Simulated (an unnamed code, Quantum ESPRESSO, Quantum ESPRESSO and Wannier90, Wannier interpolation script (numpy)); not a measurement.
# 1T RuBr2 monolayer: intrinsic Hall effects

Wanted: a Wannier model of 1T RuBr2 monolayer with spin–orbit coupling, checked against the run, and its Hall response.

Method: PBE with U = 2 eV on Ru, plane waves, spinors with spin–orbit coupling; Wannier interpolation, in Quantum ESPRESSO and Wannier90.

Report form: the programs' logs are mostly left out.

### 1. Set-up

The cell holds 3 atoms: 1 Ru and 2 Br. Its edges and angles: a = 3.650 Å, b = 3.650 Å, c = 16.070 Å, α = 90.0°, β = 90.0°, γ = 120.0°. own sheet built from covalent radii, 13 A of vacuum; start for a relaxation. Vacuum lies along c.

 

### 2. Coarse relaxation

The built sheet is only a guess, so atoms and in-plane cell are relaxed first, cheaply: no spin–orbit coupling and a coarse mesh. The height of the cell is held.

Input file input.yaml:

```yaml
crystal:
  lattice:
    - [3.64952, 0.0, 0.0]
    - [-1.82476, 3.160577, 0.0]
    - [0.0, 0.0, 16.07]
  atoms:
    - { symbol: Ru, position: [0.0, 0.0, 0.5], spin: 2.0 }
    - { symbol: Br, position: [0.33333333, 0.66666667, 0.59550979] }
    - { symbol: Br, position: [0.66666667, 0.33333333, 0.40449021] }
magnetization:
  spin_polarized: true
kpoints:
  mp_grid: { grid: [5, 5, 1] }
scf:
  occupations: { method: fermi_dirac, width: 0.05 }
  max_iter: 100
hamiltonian:
  xc: pbe
  hubbard: { sites: [{ species: Ru, l: d, u_eff: 2.0 }] }
relax:
  adjacent_minimum: "off"
  f_tol: 0.05
  max_steps: 40
  cell: { fix: [c, alpha, beta] }
```

Command:

```sh
$ dft run input.yaml --threads 4 --pin off --max-ram 10240MiB --backend cpu --events-out ev --progress --plain --runs-dir out
```

The job ended after 5.6 s (4 threads of Arm Neoverse V2, shared host; peak memory 0.47 GiB; 20 s of CPU time).

The steps of the relaxation:

| step | energy less that of the first step (eV) | largest force component (eV/Å) | pressure (GPa) | volume (Å³) |
| --- | --- | --- | --- | --- |
| 1 | 0.0000 | 0.9104 | -0.78 | 185.36 |
| 2 | -0.1644 | 0.3006 | 1.00 | 192.76 |
| 3 | -0.1853 | 0.0055 | 0.11 | 196.87 |
| 4 | -0.1861 | 0.0055 | 0.01 | 198.37 |
| 5* | -0.1869 | 0.0053 | 0.01 | 198.37 |

Relaxation steps marked * repeat the geometry before them on a plane-wave basis chosen anew for their cell, so energy and pressure can jump there.

The run keeps the 12 symmetry operations that it works with, so distortions that break them were not tested.

| cell as run | before | after | change |
| --- | --- | --- | --- |
| a (Å) | 3.650 | 3.775 | +3.4 % |
| b (Å) | 3.650 | 3.775 | +3.4 % |

The atoms that moved most (Å, along periodic axes as changes of fractional coordinates times the final cell, across vacuum about the mean position):

| atom | dx | dy | dz | length |
| --- | --- | --- | --- | --- |
| Br3 | 0.000 | 0.000 | 0.193 | 0.193 |
| Br2 | 0.000 | 0.000 | -0.193 | 0.193 |

The relaxed structure:

```cif
data_structure
_symmetry_space_group_name_H-M 'P 1'
_symmetry_Int_Tables_number 1
_cell_length_a 3.7754
_cell_length_b 3.7754
_cell_length_c 16.0700
_cell_angle_alpha 90.000
_cell_angle_beta 90.000
_cell_angle_gamma 120.000
_cell_volume 198.37
loop_
_atom_site_label
_atom_site_type_symbol
_atom_site_fract_x
_atom_site_fract_y
_atom_site_fract_z
_atom_site_occupancy
Ru1 Ru 0.00000 0.00000 0.50000 1
Br2 Br 0.33333 0.66667 0.58350 1
Br3 Br 0.66667 0.33333 0.41650 1
```

### 3. Relaxation

A finer mesh and a tighter force limit carry the relaxation on; a new start also renews the basis for the changed cell.

input.yaml, the sections that differ from step 2:

```yaml
crystal:
  lattice:
    - [3.7754261323, 0.0, 0.0]
    - [-1.8877130662, 3.2696149407, 0.0]
    - [0.0, 0.0, 16.07]
  atoms:
    - { symbol: Ru, position: [0.0, 0.0, 0.5], spin: 2.0 }
    - { symbol: Br, position: [0.3333333333, 0.6666666667, 0.5835048761] }
    - { symbol: Br, position: [0.6666666667, 0.3333333333, 0.4164951239] }
kpoints:
  mp_grid: { grid: [7, 7, 1] }
relax:
  adjacent_minimum: "off"
  f_tol: 0.01
  max_steps: 60
  cell: { fix: [c, alpha, beta] }
# magnetization, scf, hamiltonian: as in step 2
```

Elapsed: 3.4 s, on 4 threads; peak memory 0.49 GiB; 12 s of CPU time.

Little changed from the start: no atom moved by 0.005 Å and no cell edge by 0.1 %.

The relaxations use PAW potentials, the runs below norm-conserving ones.

### 4. Self-consistent run

Without spin–orbit coupling the anomalous Hall conductivity of a collinear magnet vanishes, so the run uses two-component states. It also sets the energy scale for the windows of the Wannier step. With the coupling on, the direction of the moments lowers the symmetry and decides which components may be finite.

Starting order: parallel moments, majority spin along (0.00, 0.00, 1.00).

Input file scf.in:

```
&control
  calculation = 'scf', prefix = 'w', outdir = './tmp', pseudo_dir = './pseudo'
/
&system
  ibrav = 0, nat = 3, ntyp = 2
  ecutwfc = 71
  occupations = 'smearing', smearing = 'fd', degauss = 0.003675
  nbnd = 39
  noncolin = .true., lspinorb = .true.
  starting_magnetization(1) = 0.188, angle1(1) = 0.0000, angle2(1) = 0.0000
/
&electrons
  conv_thr = 1e-09, mixing_beta = 0.4, mixing_mode = 'plain', electron_maxstep = 100
/
CELL_PARAMETERS angstrom
 3.77542613 0.00000000 0.00000000
 -1.88771307 3.26961494 0.00000000
 0.00000000 0.00000000 16.07000000
ATOMIC_SPECIES
 Ru 1.0 Ru.upf
 Br 1.0 Br.upf
ATOMIC_POSITIONS crystal
 Ru 0.00000000 0.00000000 0.50000000
 Br 0.33333333 0.66666667 0.58350488
 Br 0.66666667 0.33333333 0.41649512
K_POINTS automatic
 7 7 1 0 0 0
HUBBARD ortho-atomic
 U Ru-4d 2.0
```

Command:

```sh
$ OMP_NUM_THREADS=1 mpirun -n 4 pw.x -nk 4 -in scf.in > scf.out
```

### 5. What came out

```json
{"Hall conductivities": "none obtained"}
```

What this shows: The self-consistent run didn't converge, so no Wannier model was built.

[Logs and program files are shortened in this print: banners, set-up blocks, solver, clock and traceback lines can be left out without a mark of their own.]

[Logs are printed without paths, hosts, clocks, repeated set-up lines and the standing remarks that a program may print on its own settings, such as how far it seeks lower states.]

[Hosts, paths, dates, database ids (printed as entryN), source tags and the programs' standing remarks are cut or masked in the printed files.]

[Where a cell is said to come from a database of computed structures, the database is the Materials Project.]

[Lattice constants of own cells that a recipe calls measured were typed without a cited source.]

[This study's Quantum ESPRESSO runs used version 7.5.]
